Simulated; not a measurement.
## From HSE06 to G0W0: GaAs (honeycomb monolayer)

Aim: the quasiparticle gap of GaAs (honeycomb monolayer), starting from HSE06.

Calculated with the unnamed code; HSE06, then G0W0 on it, plane waves, PAW.

### Step 1. The starting structure

The cell holds 2 atoms: 1 Ga and 1 As. Its edges and angles: a = 4.043 Å, b = 4.043 Å, c = 24.400 Å, α = 90.0°, β = 90.0°, γ = 120.0°. Vacuum lies along c.

The structure was relaxed with PBE. The runs that relaxed it are not among those shown. The Coulomb interaction is cut off across the vacuum.

The logs state that the PAW files were generated under PBE.

### Step 2. The starting point: HSE06

HSE06 mixes in a quarter of exact exchange at short range.

This step: DFT, HSE06, plane waves, PAW; PAW set soft_1.

File input.yaml:

```yaml
crystal:
  lattice:
    - [4.0434596899, 0.0, 0.0]
    - [-2.021729845, 3.5017388106, 0.0]
    - [0.0, 0.0, 24.4]
  atoms:
    - { symbol: Ga, position: [0.3333333333, 0.6666666667, 0.4880720305] }
    - { symbol: As, position: [0.6666666667, 0.3333333333, 0.5119279695] }
  periodic: [true, true, false]
kpoints:
  mp_grid: { grid: [3, 3, 1] }
  band_path:
    path: [[0.0, 0.0, 0.0], [0.5, 0.0, 0.0], [0.3333333333, 0.3333333333, 0.0]]
    npoints: 1
hamiltonian:
  xc: hse06
  pseudopotentials: { kind: paw, paw: { folder: soft_1 } }
scf:
  occupations: { method: fixed }
  n_extra_bands: 4
  convergence: { dr2_threshold: 1.0e-10 }
output:
  eigenvalues: true
  write_density: true
  write_potential: true
  elf: true
  volumetric_format: npy
```

Command:

```sh
$ dft run input.yaml --threads 4 --pin off --max-ram 17510MiB --backend cpu --events-out ev --progress --plain --runs-dir out
```

Numbers of over 12 decimals in the logs are rounded to 6 here.

Output:

```text
scf.n_extra_bands = 4 over 14 filled bands (N_el = 28.0): the run solves 18 bands
Engine: dft, aarch64-unknown-linux-gnu
Pseudopotentials: kind: paw
Pseudopotential: Ga, paw, valence charge 13, recommended cutoff 420 eV (normal), soft_1/Ga.paw
Pseudopotential: As, paw, valence charge 15, recommended cutoff 420 eV (normal), soft_1/As.paw
Functional definition: HSE06
  parameter a = 0.25
  parameter omega = 0.11/bohr
  exchange = pbe_x - a*pbe_x_sr(omega) + a*exact_x_sr(omega)
  correlation = pbe_c
davidson cushion auto → on  (no smearing: the cushion is to keep the highest requested band from converging to the state above it; pin scf.eigensolver.cushion to override)
Crystal: 2 atoms, lattice volume = 345.483 Å³
Basis set: ecut = 420 eV, 6789 PW (Γ)
Bands: 18, of which v1, the nominal top of the filled ones, is band 14 counted from 1 (13 counted from 0)
Symmetry: 6 space group operations
Space group: P3m1 (ITA 156), of the structure as read, at distance tolerance 7.0e-5 Å
k-points: 3 of 9 (time reversal used)
Non-local potential: Ga, projectors of the file, l = 0: 2, l = 1: 2, l = 2: 3, l = 3: 1
Non-local potential: As, projectors of the file, l = 0: 2, l = 1: 2, l = 2: 3, l = 3: 1
PAW form: soft (Blöchl's): semilocal exchange-correlation on the pseudo side does not see the compensation charge
PAW frozen core: Ga, regenerated for the run's functional, and the local potential with it (the file was generated under x = pbe(κ = 0.804, μ = 0.219515), c = pbe(β = 0.066725))
PAW frozen core: As, regenerated for the run's functional, and the local potential with it (the file was generated under x = pbe(κ = 0.804, μ = 0.219515), c = pbe(β = 0.066725))
PAW one-centre angular grid: Ga, 590 points (default); XC on 64 Gauss nodes
PAW one-centre angular grid: As, 590 points (default); XC on 64 Gauss nodes
Initial density: superposition of atomic densities (neutral atoms: chi_scale 0, normalization atom)
Initial wavefunctions: pseudopotential atomic-orbital guess
Functional: x = pbe(κ = 0.804, μ = 0.219515), c = pbe(β = 0.066725), warm-up for x = pbe(κ = 0.804, μ = 0.219515) + 0.25 (exact − pbe) at short range (hse, ω = 0.207870 Å⁻¹), c = pbe(β = 0.066725); HSE06 as pw.x's `hse` composes it (authors' and Libxc's form: `xc: wpbeh`)
iter 1 solved again at ethr=4.83e-3 eV; its pass at ethr=1.00e-1 eV (dr2=1.35e0 eV) is discarded
SCF iter   1: F=—  HF=-8639.065169 eV  |F-HF|=—  |Δ(HF+E_count)|=         —  Δρ=1.57e-2  dr2=1.38e0  ethr=4.83e-3  ⟨swp⟩=8.7  Hψ=323  notcnv=0
preconditioner: auto → none  [insulator: Δε(μ)=1.231 eV  Ē_g=14.269 eV  n_scr=18 (ndim 8)  ℏωp=8.5 eV  f_vac=0.789]
SCF iter   2: F=—  HF=-8638.908822 eV  |F-HF|=—  |Δ(HF+E_count)|=   1.56e-1  Δρ=8.73e-3  dr2=9.51e-1  ethr=4.83e-3  ⟨swp⟩=5.7  Hψ=153  notcnv=0  defer=2
SCF iter   3: F=—  HF=-8638.772245 eV  |F-HF|=—  |Δ(HF+E_count)|=   1.37e-1  Δρ=5.52e-3  dr2=2.29e-1  ethr=3.40e-3  ⟨swp⟩=4.0  Hψ=140  notcnv=0  defer=1
SCF iter   4: F=—  HF=-8638.740572 eV  |F-HF|=—  |Δ(HF+E_count)|=   3.17e-2  Δρ=2.40e-3  dr2=2.62e-2  ethr=8.17e-4  ⟨swp⟩=3.3  Hψ=132  notcnv=0
iter 5 solved again at ethr=3.16e-6 eV; its pass at ethr=9.36e-5 eV (dr2=8.86e-4 eV) is discarded
SCF iter   5: F=—  HF=-8638.738819 eV  |F-HF|=—  |Δ(HF+E_count)|=   1.75e-3  Δρ=7.78e-4  dr2=9.12e-4  ethr=3.16e-6  ⟨swp⟩=4.3  Hψ=341  notcnv=0
SCF iter   6: F=-8638.738969 eV  HF=-8638.738953 eV  |F-HF|=1.59e-5  |Δ(HF+E_count)|=   1.34e-4  Δρ=1.90e-4  dr2=5.80e-5  ethr=3.16e-6  ⟨swp⟩=3.3  Hψ=149  notcnv=0
SCF 1 stopped early in 6 iterations: F = -8638.738969 eV  dr2 = 5.80e-5
  greatest PAW one-centre occupation: 0.999 electrons in one spin orbital (limit 2), on the As atom at site 1 (counted from 0), in its partial waves of l = 2
Initial density: handed on by an earlier stage of this run
Initial wavefunctions: those handed on with the density
Functional: x = pbe(κ = 0.804, μ = 0.219515) + 0.25 (exact − pbe) at short range (hse, ω = 0.207870 Å⁻¹), c = pbe(β = 0.066725); HSE06 as pw.x's `hse` composes it (authors' and Libxc's form: `xc: wpbeh`)
Exchange kernel: α = 0.2500, screened, ω = 0.2079 Å⁻¹, Wigner–Seitz truncation, v(0) = 991.3197 eV·Å³, q-mesh 3×3×1, nearest image of the exchange supercell L = 12.13 Å, pair-density grid 20×20×100, without the augmentation charges, whose exchange is taken in its separable form by FFT convolution over the k-point mesh (sized by the pseudopotential files, 24×24×180 at the most)
Frozen-core exchange: fock
SCF iter   1: F=—  HF=-8640.401427 eV  |F-HF|=—  |Δ(HF+E_count)|=         —  Δρ=5.26e-3  dr2=4.75e-2  ethr=2.07e-6  ⟨swp⟩=13.7  Hψ=356  notcnv=0
preconditioner: auto → none  [insulator: Δε(μ)=1.926 eV  Ē_g=16.815 eV  n_scr=18 (ndim 8)  ℏωp=8.5 eV  f_vac=0.804]
SCF iter   2: F=—  HF=-8640.379504 eV  |F-HF|=—  |Δ(HF+E_count)|=   2.19e-2  Δρ=8.32e-4  dr2=3.15e-3  ethr=2.07e-6  ⟨swp⟩=6.3  Hψ=259  notcnv=0  defer=3
[...]
SCF 2 stopped early in 6 iterations: F = -8640.389035 eV  dr2 = 3.35e-6
hybrid outer 1: dexx = +1.203e-2 eV, tail = 6.76e-5 eV
Exchange kernel: α = 0.2500, screened, ω = 0.2079 Å⁻¹, Wigner–Seitz truncation, v(0) = 991.3197 eV·Å³, q-mesh 3×3×1, nearest image of the exchange supercell L = 12.13 Å, pair-density grid 20×20×100, without the augmentation charges, whose exchange is taken in its separable form by FFT convolution over the k-point mesh (sized by the pseudopotential files, 24×24×180 at the most)
Frozen-core exchange: fock
SCF iter   1: F=—  HF=-8640.389098 eV  |F-HF|=—  |Δ(HF+E_count)|=         —  Δρ=2.72e-5  dr2=2.65e-6  ethr=1.21e-6  ⟨swp⟩=6.0  Hψ=139  notcnv=0
preconditioner: auto → none  [insulator: Δε(μ)=1.982 eV  Ē_g=16.632 eV  n_scr=18 (ndim 8)  ℏωp=8.5 eV  f_vac=0.804]
SCF iter   2: F=—  HF=-8640.389099 eV  |F-HF|=—  |Δ(HF+E_count)|=   1.05e-6  Δρ=1.34e-5  dr2=6.71e-7  ethr=7.61e-9  ⟨swp⟩=5.3  Hψ=225  notcnv=0  defer=1
SCF iter   3: F=—  HF=-8640.389100 eV  |F-HF|=—  |Δ(HF+E_count)|=   1.49e-6  Δρ=4.68e-6  dr2=1.19e-7  ethr=1.54e-9  ⟨swp⟩=5.0  Hψ=192  notcnv=0  defer=1
iter 4 solved again at ethr=3.17e-11 eV; its pass at ethr=3.32e-10 eV (dr2=8.87e-9 eV) is discarded
SCF iter   4: F=—  HF=-8640.389100 eV  |F-HF|=—  |Δ(HF+E_count)|=   4.15e-8  Δρ=1.44e-6  dr2=1.50e-8  ethr=3.17e-11  ⟨swp⟩=4.3  Hψ=281  notcnv=0  defer=1
SCF iter   5: F=—  HF=-8640.389100 eV  |F-HF|=—  |Δ(HF+E_count)|=   3.74e-8  Δρ=9.57e-7  dr2=6.83e-9  ethr=3.09e-11  ⟨swp⟩=5.0  Hψ=186  notcnv=0  defer=1
SCF iter   6: F=—  HF=-8640.389100 eV  |F-HF|=—  |Δ(HF+E_count)|=   3.31e-9  Δρ=1.55e-7  dr2=6.84e-10  ethr=2.09e-11  ⟨swp⟩=3.7  Hψ=153  notcnv=0  defer=1
SCF iter   7: F=—  HF=-8640.389100 eV  |F-HF|=—  |Δ(HF+E_count)|=   4.03e-9  Δρ=3.22e-7  dr2=5.94e-10  ethr=1.00e-12  ⟨swp⟩=10.3  Hψ=248  notcnv=0
SCF iter   8: F=—  HF=-8640.389100 eV  |F-HF|=—  |Δ(HF+E_count)|=  1.60e-10  Δρ=1.11e-7  dr2=2.24e-10  ethr=1.00e-12  ⟨swp⟩=4.3  Hψ=184  notcnv=0
SCF iter   9: F=-8640.389100 eV  HF=-8640.389100 eV  |F-HF|=3.64e-12  |Δ(HF+E_count)|=  7.64e-11  Δρ=3.05e-8  dr2=4.28e-11  ethr=1.00e-12  ⟨swp⟩=3.3  Hψ=135  notcnv=0
SCF 3 converged in 9 iterations: F = -8640.389100 eV  dr2 = 4.28e-11
hybrid outer 2: dexx = +1.969e-6 eV, tail = 5.39e-8 eV, Δε = 3.18e-3 eV (about 1.14e-4 eV left of the loop's levels)
NSCF: frozen V_eff on 3 k-points
WARN: The output density's exchange-correlation potential varies sharply where the density is thin. Do not read a vacuum level from v_tot or v_xc, or from such a field of the output density. On a cell that repeats whose density bears no net charge and no dipole along the vacuum's axis use v_es (v_loc + v_h of the components); under efield.dipole_correction with no amplitude use v_es + v_field, which holds any externa [...]
hybrid SCF converged: 2 outer / 15 inner (+6 warm-up), last move |dexx| = 1.97e-6 eV, tail = 5.39e-8 eV
Stability not checked: this state was not tested for a lower state beside it, because the functional holds exact exchange (a hybrid, or Hartree-Fock), whose exchange loop this test does not read (fock_operator; see scf.lower_state_search)
Free energy (F): -8640.389100 eV
Frozen-core exchange: fock
Harris-Foulkes:  -8640.389100 eV  (|F-HF|=3.64e-12)
Internal energy: -8640.389100 eV  (E = F + TS)
E sigma→0 (E₀):  -8640.389100 eV
Fermi energy:    -5.506356 eV
--- Per-component energies (eV) ---
  E_band       = -741.031613
  E_kinetic    = 205.969008
  E_local      = -30889.975688  (includes V_loc(G=0)·N_el)
  E_nonlocal   = -487.879406
  E_hartree    = 15579.243231
  E_xc         = -106.812562
  E_vxc        = -102.430387  (∫ρ·V_xc dr)
  E_exx        = -108.963347  (= α·E_x^exact, valence–valence)
  E_paw        = -3922.605471  (= ΣΔE_a)
  E_vpaw       = -407.274752  (= ΣTr[D̂ρ^β])
  E_aug_tail   = -0.000217  (compensation charges beyond the density's cutoff)
  E_ewald      = 11091.283338
  E_core_change = -0.647986  (= ΣΔE_core)
  E_smearing   = -0.000000  (= −TS)
  E_closure    = 0.000000  (closes the sum)
  Σ components = -8640.389100   (vs F -8640.389100, Δ=0.00e0)
--- Band table (eV) ---
  k-point 0: bands = [... 10 lower, -17.7021, -8.2009, -5.7308, -5.7308, -3.5235, -1.5897, -0.1935, 0.3198]
  k-point 1: bands = [... 10 lower, -16.6817, -10.7625, -6.9309, -6.6537, -2.5273, -1.6288, 0.4203, 1.1866]
  k-point 2: bands = [... 10 lower, -15.8425, -11.9401, -8.9150, -5.5064, -3.0626, 0.5375, 2.0309, 2.2865]
  the weakly bound empty levels are not read free of the cell's end (exact_exchange)
```

Run time: 22 s. Hardware: 4 threads of Arm Neoverse V1, shared host; peak memory 0.96 GiB.

Numbers from this step:

```yaml
gap: 1.983 eV
valence_top_at: K
conduction_bottom_at: Γ
least_direct_gap: 2.207 eV
cell_height: 24.4 Å
thickness_between_outer_atoms: 0.5821 Å
ionisation_potential_top_face: 5.966 eV
electron_affinity_top_face: 3.983 eV
exact_exchange_fraction: 0.25
```

Over mesh and listed points the gap is 1.983 eV, from k = (0.333, 0.333, 0.000) to k = Γ. The least direct gap found is 2.207 eV, at k = Γ. The program's warnings for this run: xc potential rough in thin density.

ELF in the ca plane at fractional y = 0.333, with atoms of As within 0.2 Å of it. It is the smooth field of the valence electrons, not physical close to the nuclei.

Ten even steps from '0' (0.00) to '9' (0.84), each cell a mean:
```
00000000000000001356788888764200000000000000
00000000000000012357776679986420000000000000
00000000000000012456652158998531000000000000
00000000000000012456641138998631000000000000
00000000000000012456753258998531000000000000
00000000000000012357777789986410000000000000
00000000000000001346788888753100000000000000
00000000000000001234556554210000000000000000
00000000000000000123333221000000000000000000
00000000000000000123333321000000000000000000
00000000000000001235666654321000000000000000
```
Columns run along c (16.0 Å, from fractional 0.17 to 0.83 of the cell), rows up along a (4.0 Å). Atoms in or near the plane, at fractional coordinates: As at (0.51, 0.67).

Valence density in the ca plane at fractional y = 0.333, with atoms of As within 0.2 Å of it. It is the smooth field of the valence electrons, not physical close to the nuclei.

Ten steps, logarithmic in the rise over the least value, from '0' (0 e/Å³) to '9' (35 e/Å³), each cell a mean:
```
00000000000000000000011110000000000000000000
00000000000000000000113321000000000000000000
00000000000000000000137862100000000000000000
00000000000000000000148972100000000000000000
00000000000000000000126752100000000000000000
00000000000000000000112321000000000000000000
00000000000000000000011110000000000000000000
00000000000000000000011000000000000000000000
00000000000000000000000000000000000000000000
00000000000000000000000000000000000000000000
00000000000000000000011100000000000000000000
```
Columns run along c (16.0 Å, from fractional 0.17 to 0.83 of the cell), rows up along a (4.0 Å). Atoms in or near the plane, at fractional coordinates: As at (0.51, 0.67).

(Part 1 of 2 ends here.)

[Paths, hosts, dates, memory and timing lines, banners, echoed tables and standing remarks are left out of the program output.]

[Logs are printed without paths, hosts, clocks, repeated set-up lines and the standing remarks that a program may print on its own settings, such as how far it seeks lower states.]

[Runs of the session that timed out or met a known fault of the program may be left out.]

[Cells called generated may have been cut or substituted from an entry of the Crystallography Open Database or the Materials Project.]

[Hosts, paths, dates, database ids (printed as entryN), source tags and the programs' standing remarks are cut or masked in the printed files.]
